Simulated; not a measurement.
# SnS2 monolayer (1T) under uniaxial strain along a, the zigzag direction, with the width clamped, part 2 of 2

Wanted: the shifts of the zone-centre modes of SnS2 monolayer (1T) with strain.

DFT PBE, scalar-relativistic, plane waves, PAW; PAW set soft_1.

So far, highest optical mode at the zone centre (no LO-TO term) (cm⁻¹): step 5 (zone-centre response at rest) 343.

### 7. Zone-centre modes of the member: uniaxial strain of +5 % along a, the zigzag direction, with the width clamped

The zone-centre modes follow for uniaxial strain of +5 % along a, the zigzag direction, with the width clamped.

input.yaml reads:

```yaml
crystal:
  lattice:
    - [3.8865495146, 0.0, 0.0]
    - [-1.9432747573, 3.205572012, 0.0]
    - [0.0, 0.0, 29.504]
  atoms:
    - { symbol: Sn, position: [0.0, 0.0, 0.3389370933] }
    - { symbol: S, position: [0.3325414532, 0.6650829064, 0.3879704662] }
    - { symbol: S, position: [0.6674585468, 0.3349170936, 0.2899037204] }
  periodic: [true, true, false]
kpoints:
  mp_grid: { grid: [9, 9, 1] }
hamiltonian:
  xc: pbe
  pseudopotentials: { kind: paw, paw: { folder: soft_1 } }
scf:
  occupations: { method: fixed }
output:
  eigenvalues: true
phonons:
  method: dfpt
```

Run with:

```console
$ dft run input.yaml --threads 4 --pin off --max-ram 16384MiB --backend cpu --events-out ev --progress --plain --runs-dir out
```

Wall time 37 s (4 threads of Arm Neoverse V2, shared host); peak memory 1 GiB; 2.3 min of CPU time.

This step gave:

* sum-rule residual before enforcement: 3.90e-5 eV/Å²
* point group: 2/m
* highest optical mode at the zone centre (no LO-TO term): 327.6 cm⁻¹
* lowest optical zone-centre mode: 162.8 cm⁻¹

Without the LO-TO term. Patterns of degenerate modes are one choice out of their space. Modes at Γ, with each element's share of the kinetic energy:

```
mode  frequency (cm⁻¹)  symmetry  Sn %  S %
   1               0.0  acoustic    65   35
   2               0.0  acoustic    65   35
   3               0.0  acoustic    65   35
   4             162.8        Au    35   65
   5             181.2        Bg     0  100
   6             189.6        Ag     0  100
   7             197.5        Bu    35   65
   8             280.1        Ag     0  100
   9             327.6        Bu    35   65
```

The lowest optical mode is real, 163 cm⁻¹, and the highest lies at 327.6 cm⁻¹.

For the highest optical mode at the zone centre (no LO-TO term), step 5 gave 343 cm⁻¹; this run, with strain 5 %, gives 328 cm⁻¹ (-4 %).

### 8. Relaxation of a member: uniaxial strain of -3 % along a, the zigzag direction, with the width clamped

The cell takes a uniaxial strain of -3 % along a, the zigzag direction, with the width clamped. The cell is held, and the atoms relax in it.

input.yaml, the sections that differ from step 7:

```yaml
crystal:
  lattice:
    - [3.5904314562, 0.0, 0.0]
    - [-1.7952157281, 3.205572012, 0.0]
    - [0.0, 0.0, 29.504]
  atoms:
    - { symbol: Sn, position: [0.0, 0.0, 0.3389370933] }
    - { symbol: S, position: [0.3330308173, 0.6660616346, 0.3894780316] }
    - { symbol: S, position: [0.6669691827, 0.3339383654, 0.288396155] }
  periodic: [true, true, false]
output:
  forces: true
  stress: true
  eigenvalues: true
relax:
  adjacent_minimum: "off"
  f_tol: 0.001
  max_steps: 60
# kpoints, hamiltonian, scf: as in step 7
# phonons: removed
```

The job ended after 10 s (4 threads; peak memory 0.61 GiB; 38 s of CPU time).

Step by step:

```
step  energy less that of the first step (eV)  largest force component (eV/Å)
   1                                   0.0000                          0.0702
   2                                   0.0002                          0.0833
   3                                  -0.0005                          0.0039
   4                                  -0.0005                          0.0017
   5                                  -0.0005                          0.0000
```

Relaxation step 2 was tried and not accepted.

Forces are held to the 4 operations that the run works with; a distortion that breaks them can't arise in this run.

Final coordinates:

```xyz
3
Lattice="3.5904 0.0000 0.0000 -1.7952 3.2056 0.0000 0.0000 0.0000 29.5040" Properties=species:S:1:pos:R:3
Sn    0.0000    0.0000   10.0000
S     0.0000    2.1332   11.4976
S     1.7952    1.0724    8.5024
```

Numbers from this step:

```
area per atom : 3.836 Å²
```

The largest force component left is 0.036 meV/Å.

### 9. Modes of this member: uniaxial strain of -3 % along a, the zigzag direction, with the width clamped

The zone-centre modes follow for uniaxial strain of -3 % along a, the zigzag direction, with the width clamped.

input.yaml, the sections that differ from step 8:

```yaml
crystal:
  lattice:
    - [3.5904314562, 0.0, 0.0]
    - [-1.7952157281, 3.205572012, 0.0]
    - [0.0, 0.0, 29.504]
  atoms:
    - { symbol: Sn, position: [0.0, 0.0, 0.3389370933] }
    - { symbol: S, position: [0.3327271341, 0.6654542682, 0.3896946792] }
    - { symbol: S, position: [0.6672728659, 0.3345457318, 0.2881795074] }
  periodic: [true, true, false]
output:
  eigenvalues: true
phonons:
  method: dfpt
# kpoints, hamiltonian, scf: as in step 8
# relax: removed
```

Run time: 32 s. Hardware: 4 threads; peak memory 1 GiB; 2 min of CPU time.

Numbers from this step:

```
sum-rule residual before enforcement                    : 2.15e-4 eV/Å²
highest optical mode at the zone centre (no LO-TO term) : 353.9 cm⁻¹
lowest optical zone-centre mode                         : 186.1 cm⁻¹
```

Without the LO-TO term. Patterns of degenerate modes are one choice out of their space. The modes at Γ (shares of kinetic energy by element, %):

```
mode  frequency (cm⁻¹)  symmetry  Sn %  S %
   1               0.0  acoustic    65   35
   2               0.0  acoustic    65   35
   3               0.0  acoustic    65   35
   4             186.1        Ag     0  100
   5             191.3        Bg     0  100
   6             192.2        Bu    35   65
   7             207.5        Au    35   65
   8             303.7        Ag     0  100
   9             353.9        Bu    35   65
```

The lowest optical mode is real, 186 cm⁻¹, and the highest lies at 353.9 cm⁻¹.

For the highest optical mode at the zone centre (no LO-TO term), step 5 gave 343 cm⁻¹; this run, with strain -3 %, gives 354 cm⁻¹ (+3 %).

### 10. All members side by side

The members are set side by side, also those not shown above.

Energies are extrapolated to zero smearing, and E0 is that at rest; the cell is clamped and the atoms are relaxed. State of the crystal along the series:

```
strain (%)  E - E0 (meV/atom)  gap on mesh (eV)
        -3              8.333             1.444
        -2              3.604             1.513
        -1             0.8758             1.577
         0                  0             1.637
         1              0.835             1.596
         2              3.243             1.559
         3              7.092             1.518
         4              12.26             1.479
         5              18.62             1.444
```

Optical modes are counted from below at rest and tracked from member to member by their patterns, and modes that stay within 0.3 cm⁻¹ of each other stand once; labels, where given, are those at rest, then, where named, those of the strained cell; the cell is clamped and the atoms are relaxed. Optical modes along the series:

```
strain (%)  optical mode 1 Eg to Bg single part (cm⁻¹)  optical mode 2 Eg to Ag single part (cm⁻¹)  optical mode 3 Eu to Au single part (cm⁻¹)  optical mode 4 Eu to Bu single part (cm⁻¹)  optical mode 5 A1g to Ag (cm⁻¹)  optical mode 6 A2u to Bu (cm⁻¹)
        -3                                       191.3                                       186.1                                       207.5                                       192.2                            303.7                            353.9
        -2                                       189.9                                       186.4                                       203.4                                       192.7                            300.9                            350.2
        -1                                       188.5                                       186.8                                       198.8                                       193.3                            297.9                            346.6
         0                                       187.2                                       187.2                                       193.9                                       193.9                            294.9                            343.1
         1                                       185.9                                       187.6                                       188.6                                       194.7                              292                            339.6
         2                                       184.6                                       188.1                                       182.7                                       195.5                            288.9                            336.4
         3                                       183.4                                       188.6                                       176.5                                       196.2                            285.9                            333.2
         4                                       182.2                                       189.1                                       169.8                                       196.9                              283                            330.3
         5                                       181.2                                       189.6                                       162.8                                       197.5                            280.1                            327.6
```

Value and slope at zero strain of a cubic (a lower polynomial where under five rows exist) through the rows within 2 % of rest. Slopes at rest:

```
                               mode  frequency (cm⁻¹)  shift per percent of strain (cm⁻¹)
optical mode 1 Eg to Bg single part             187.2                               -1.33
optical mode 2 Eg to Ag single part             187.2                                0.42
optical mode 3 Eu to Au single part             193.9                               -5.09
optical mode 4 Eu to Bu single part               194                                0.67
           optical mode 5 A1g to Ag             294.9                               -2.97
           optical mode 6 A2u to Bu             343.1                               -3.49
```

### 11. Summary of results

```
members                                                          : 9
highest optical mode at the zone centre (no LO-TO term), at rest : 343.1 cm⁻¹
optical mode 3 Eu to Au single part, shift per percent           : -5.09 cm⁻¹
optical mode 4 Eu to Bu single part, shift per percent           : 0.67 cm⁻¹
optical mode 5 A1g to Ag, shift per percent                      : -2.97 cm⁻¹
optical mode 6 A2u to Bu, shift per percent                      : -3.49 cm⁻¹
```

**Reading.** The strain lowers the symmetry: the level at 193.9 cm⁻¹ splits, into 162.8 and 197.5 cm⁻¹ at +5 %. The fastest shift in the table of slopes is -5.1 cm⁻¹ for each percent (optical mode 3 Eu to Au single part). The width is clamped, so the contraction across the strain that a free sheet shows is left out. These are harmonic frequencies at zero temperature: anharmonic shifts, linewidths and thermal expansion are left out. Spin-orbit coupling is left out, which can matter for the heavy elements here. The starting cell was built on a prototype and not taken from a measurement. Only the zone centre was solved, so an instability at another wavevector cannot show here. In a sheet the LO-TO splitting vanishes at the zone centre, so no such term is missing here.

[Logs are printed without paths, hosts, clocks, repeated set-up lines and the standing remarks that a program may print on its own settings, such as how far it seeks lower states.]

[Hosts, paths, dates, database ids (printed as entryN), source tags and the programs' standing remarks are cut or masked in the printed files.]
